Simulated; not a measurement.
# SiC/MgB2: a contact from a semiconductor to a metal, part 5 of 5

Aim: where the metal's Fermi level sits in the semiconductor's gap in SiC/MgB2, and what the stack passes. The semiconductor is SiC zinc blende(111), undoped, with its far face capped by hydrogen, and the metal is MgB2 AlB2(0001), in direct contact. After relaxation the nearest pair at the metal is B–Si at 2.68 Å, at a slant, too long for a bond. The common net has a side of 3.097 Å, which strains the semiconductor by +0.0 % and the metal by +0.9 %, against typed lattice constants near PBE's. The first steps treat the bulk crystals alone.

PBE DFT, plane waves, PAW files (the session's first sound run).

So far. Step 6 (The contact's transmission, atomic planes in the …): The semiconductor's channels close between -0.85 and +0.55 eV. In the worse lead the potential repeats within 32 meV, which the program flags as too much for a lead, so the metal lead, which has this step, is on the short side. At one or more of this run's solves the program warned of density in the dipole ramp over its bound, where dipole, forces and levels can be off.

**8. A check of the settings: scf.algorithm = "density_mixing"**

This step: PBE DFT, plane waves, PAW files; ballistic transmission by layer matching between semi-infinite leads; changed: scf.algorithm = "density_mixing".

It is meant to test whether the numerical route changes the result or only the time. Where the input is shown as a difference, that is against the step before, not the twin.

Contents of input.yaml:

```yaml
crystal:
  lattice:
    - [3.097, 0.0, 0.0]
    - [-1.5485, 2.6820806755, 0.0]
    - [0.0, 0.0, 59.8821100505]
  atoms:
    - { symbol: C, position: [0.66666667, 0.33333333, 0.1352657746] }
    - { symbol: Si, position: [0.0, 0.0, 0.1458216707] }
    - { symbol: C, position: [0.0, 0.0, 0.1774932851] }
    - { symbol: Si, position: [0.33333333, 0.66666667, 0.1880491812] }
    - { symbol: C, position: [0.33333333, 0.66666667, 0.2197207956] }
    - { symbol: Si, position: [0.66666667, 0.33333333, 0.2302766917] }
    - { symbol: C, position: [0.66666667, 0.33333333, 0.2619483061] }
    - { symbol: Si, position: [0.0, 0.0, 0.2725042022] }
    - { symbol: C, position: [0.0, 0.0, 0.3041758166] }
    - { symbol: Si, position: [0.33333333, 0.66666667, 0.3147317127] }
    - { symbol: C, position: [0.33333333, 0.66666667, 0.3464033271] }
    - { symbol: Si, position: [0.66666667, 0.33333333, 0.3569592232] }
    - { symbol: C, position: [0.66666667, 0.33333333, 0.3886242111] }
    - { symbol: Si, position: [0.0, 0.0, 0.3991733023] }
    - { symbol: C, position: [0.0, 0.0, 0.4308449094] }
    - { symbol: Si, position: [0.33333333, 0.66666667, 0.4413855334] }
    - { symbol: C, position: [0.33333333, 0.66666667, 0.4730652873] }
    - { symbol: Si, position: [0.66666667, 0.33333333, 0.4835794673] }
    - { symbol: C, position: [0.66666667, 0.33333333, 0.5152961437] }
    - { symbol: Si, position: [0.0, 0.0, 0.5269455926] }
    - { symbol: B, position: [0.33333333, 0.66666667, 0.5602727123] }
    - { symbol: B, position: [0.66666667, 0.33333333, 0.5607206845] }
    - { symbol: Mg, position: [0.0, 0.0, 0.5897822642] }
    - { symbol: B, position: [0.33333333, 0.66666667, 0.6190524601] }
    - { symbol: B, position: [0.66666667, 0.33333333, 0.6190524601] }
    - { symbol: Mg, position: [0.0, 0.0, 0.6483914813] }
    - { symbol: B, position: [0.33333333, 0.66666667, 0.6777305026] }
    - { symbol: B, position: [0.66666667, 0.33333333, 0.6777305026] }
    - { symbol: Mg, position: [0.0, 0.0, 0.7070695239] }
    - { symbol: B, position: [0.33333333, 0.66666667, 0.7364085452] }
    - { symbol: B, position: [0.66666667, 0.33333333, 0.7364085452] }
    - { symbol: Mg, position: [0.0, 0.0, 0.7657475665] }
    - { symbol: B, position: [0.33333333, 0.66666667, 0.7950865877] }
    - { symbol: B, position: [0.66666667, 0.33333333, 0.7950865877] }
    - { symbol: Mg, position: [0.0, 0.0, 0.824425609] }
    - { symbol: B, position: [0.33333333, 0.66666667, 0.8537646303] }
    - { symbol: B, position: [0.66666667, 0.33333333, 0.8537646303] }
    - { symbol: Mg, position: [0.0, 0.0, 0.8831036516] }
    - { symbol: H, position: [0.66666667, 0.33333333, 0.1168963484] }
kpoints:
  mp_grid: { grid: [12, 12, 1] }
scf:
  occupations: { method: fermi_dirac, width: 0.1 }
  max_iter: 150
  algorithm: density_mixing
hamiltonian:
  xc: pbe
efield:
  axis: 3
  dipole_correction: true
output:
  transmission:
    kmesh: [18, 18]
    e_range: [-2.5, 2.5]
    de: 0.05
    leads: [[5, 7], [29, 32]]
  dos: { projected: true, e_range: [-6, 5], de: 0.05 }
  write_potential: true
  write_density: true
  volumetric_format: npy
```

Launch:

```
$ dft run input.yaml --threads 4 --pin off --max-ram 10240MiB --backend cpu --events-out ev --progress --plain --runs-dir out
```

Numbers of over 12 decimals in the logs are rounded to 6 here.

The log of the run:

```text
[...]
Crystal: 39 atoms, lattice volume = 497.405 Å³
Basis set: ecut = 420 eV, 9681 PW (Γ)
Bands: 128, of which v1, the nominal top of the filled ones, is band 89 counted from 1 (88 counted from 0)
Symmetry: 6 space group operations
[...]
k-points: 19 of 144 (time reversal used)
[...]
SCF iter   1: F=—  HF=-22301.611532 eV  |F-HF|=—  |Δ(HF+E_count)|=         —  Δρ=3.71e-3  dr2=8.79e0  ethr=1.77e-3  p=-0.123 e·Å  D=-4.46e-2 V/Å  ΔV_dip=2.67 eV  dr2_dipole=1.51e1  V_vac-E_F(+/−)=4.14/1.44 eV  ⟨swp⟩=7.8  Hψ=12294  notcnv=0  defer=265
[...]
SCF iter  15: F=-22301.477402 eV  HF=-22301.477402 eV  |F-HF|=2.19e-8  |Δ(HF+E_count)|=   3.88e-9  Δρ=1.18e-6  dr2=3.11e-8  ethr=5.65e-11  p=-0.039 e·Å  D=-1.40e-2 V/Å  ΔV_dip=0.84 eV  dr2_dipole=3.02e-10  V_vac-E_F(+/−)=4.21/3.40 eV  ⟨swp⟩=19.7  Hψ=12113  notcnv=0
[...]
SCF 1 converged in 15 iterations: F = -22301.477402 eV  dr2 = 3.11e-8
[...]
transmission: 162 of 1591 steps passed
transmission: 322 of 1591 steps passed
[...]
transmission: 1591 of 1591 steps passed
[...]
SCF converged after 15 iterations
Free energy (F): -22301.477402 eV
[...]
Internal energy: -22301.317519 eV  (E = F + TS)
E sigma→0 (E₀):  -22301.397461 eV
Entropy (-TS):   -0.159883 eV (-4.100 meV/atom)
Fermi energy:    6.715446 eV
Dipole field:    D = -0.014024 V/Å  (p = -0.038550 e·Å, saw-weighted, corrected)
Work function:   Φ+ = 4.2156 eV (in doubt: plateau slope 1.8e-1 eV/Å)   Φ− = 3.4036 eV
[...]
--- Band table (eV; the first three rows and the last of 19) ---
  k-point 0: bands = [... 85 lower, 7.3562, 7.3562, 7.4291, 7.4291, 8.8901, 9.4078, 9.6020, 10.2896, ... 35 higher]
  k-point 1: bands = [... 85 lower, 6.8976, 6.9939, 7.0708, 7.1373, 8.9883, 9.5314, 9.6977, 10.3746, ... 35 higher]
  k-point 2: bands = [... 85 lower, 6.2804, 6.3813, 6.4572, 6.5024, 9.2642, 9.8788, 9.8943, 10.4185, ... 35 higher]
  k-point 18: bands = [... 85 lower, 5.3298, 5.9095, 6.0054, 6.6593, 6.8421, 7.2904, 7.4442, 7.7041, ... 35 higher]
--- Transmission ---
  basis      : 73 plane waves across, 43 finite elements along
  points     : 37, standing for a mesh of 18 x 18
[...]
channels       : 0.000000e0 a spin
[...]
slowest decay  : 0.1882 /Å at (0.5000, 0.0000)
[...]
channels       : 7.901235e-1 a spin
[...]
slowest decay  : 0.1129 /Å at (0.3333, 0.1111)
  junction   : crystal 0 to crystal 1, 19.48 to 42.04 Å
    transmission   : 0.000000e0 a spin
[...]
```

It took 2.3 min on 4 threads of Arm Neoverse V2, shared host; peak memory 2.4 GiB; 9.1 min of CPU time.

Numbers from this step:

```yaml
free_energy: -22301.4774 eV
fermi_energy: 6.715 eV
potential_step_in_the_upper_lead: 32 meV
```

One spin. The transmission, zone mean by energy, zero at the Fermi level:

energy (eV), transmission, zone mean and a bar:
```
   -2.400      0.376 ###########################
   -2.350      0.422 ##############################
   -2.200      0.385 ###########################
   -2.000      0.275 ####################
   -1.900      0.335 ########################
   -1.800      0.286 ####################
   -1.600      0.143 ##########
   -1.400      0.075 #####
   -1.200      0.030 ##
   -1.000      0.013 #
   -0.800      0.000 
   -0.600      0.000 
   -0.400      0.000 
   -0.200      0.000 
    0.000      0.000 
    0.200      0.000 
    0.400      0.000 
    0.600      0.000 
    0.800      0.006 
    1.000      0.013 #
    1.200      0.034 ##
    1.400      0.049 ###
    1.600      0.068 #####
    1.800      0.101 #######
    2.000      0.116 ########
    2.200      0.129 #########
    2.400      0.161 ###########
```

One spin. The open channels, zone mean by energy, zero at the Fermi level:

```
energy (eV)  lower lead  upper lead
     -2.400        1.56       0.935
     -2.200        1.41       0.991
     -2.000        1.30       0.926
     -1.800       0.972       0.948
     -1.600        0.75       0.873
     -1.400       0.509       0.836
     -1.200       0.361       0.827
     -1.000       0.157       0.827
     -0.800           0       0.846
     -0.600           0       0.790
     -0.400           0       0.772
     -0.200           0       0.827
      0.000           0       0.790
      0.200           0       0.753
      0.400           0       0.657
      0.600     0.00926       0.657
      0.800      0.0648       0.596
      1.000      0.0648       0.577
      1.200       0.139       0.577
      1.400       0.176       0.596
      1.600       0.213       0.633
      1.800       0.306       0.633
      2.000       0.343       0.716
      2.200       0.435       0.753
      2.400       0.528       0.809
```

Projected DOS an atom over height of the atomic layer and energy from the Fermi level. Layers: H C Si C Si C Si C Si C Si C Si C Si C Si C Si C Si B2 Mg B2 Mg B2 Mg B2 Mg B2 Mg B2 Mg; projections on atoms miss part of the total, and the computed bands can run out at the top of the range; a column is the mean of 3 neighbouring layers, the last of those left over.

Ten even steps from '_' (0.000 states/eV) to '@' (0.658 states/eV), each cell a mean:
```
====++==++====::::::::
--==++==++----..::::..
::--==--==----......::
::::::::::::--::......
....::..::..==::......
__..........::........
____..__....::..__..::
____________::..__....
____________....__....
______________::..::--
____________..--::----
____________..==::==--
::--::==::==--++::==::
--**==##==**==++::++--
++@@**@@**%%++++--**--
++@@**@@**@@++==::++--
++@@##@@**@@**==::==::
==@@##@@##@@**--::==::
==%%**##**##++--::==::
==++++**++**++--::--::
++++++++++**++--..--::
======++====--::..::..
```
Columns: height of the atomic layer (Å) from 7.94 to 51.1 (not evenly spaced); rows upwards: energy from the Fermi level (eV) from -6 to 5.

The energy agrees with the twin's within 2e-6 eV and the result to the printed digits, after as many cycles: the change makes no difference here. At one or more of this run's solves the program warned of density in the dipole ramp over its bound, where dipole, forces and levels can be off.

**9. Summary of results**

```json
{
  "valence edge of the semiconductor lead against the Fermi level, 6 planes": "-0.85 eV",
  "conduction edge of the semiconductor lead against the Fermi level, 6 planes": "+0.60 eV",
  "valence edge of the semiconductor lead against the Fermi level, 10 planes": "-0.85 eV",
  "conduction edge of the semiconductor lead against the Fermi level, 10 planes": "+0.55 eV",
  "valence edge of the semiconductor lead against the Fermi level, PBEsol": "-0.80 eV",
  "conduction edge of the semiconductor lead against the Fermi level, PBEsol": "+0.50 eV"
}
```

What this shows: The metal's Fermi level lies in the gap of the semiconductor, 0.60 eV under the first conduction channel and 0.85 eV over the last valence one, as read in the lead, away from the contact; bands can bend on the way there. The edges are read from the typed mesh and energy grid, to 0.05 eV at best. Adding 4 atomic planes to the layer under the metal moves the conduction edge by -0.05 eV, about one grid step or less. PBEsol moves the edges to -0.80 and +0.50 eV, 1.30 eV apart on the grid against 1.45 eV. The semiconductor is undoped and only a few nanometres thick, with its far face capped by hydrogen. A semilocal functional narrows gaps, and the two barriers add up to the gap, so their sum is too small. No spin-orbit coupling, phonons, disorder or image charges enter; the interfaces are ordered, one cell wide and lattice-matched by strain. Semilocal gaps are too small, which can bring a band edge of the barrier nearer to the Fermi level than it is.

[Logs are printed without paths, hosts, clocks, repeated set-up lines and the standing remarks that a program may print on its own settings, such as how far it seeks lower states.]

[Hosts, paths, dates, database ids (printed as entryN), source tags and the programs' standing remarks are cut or masked in the printed files.]
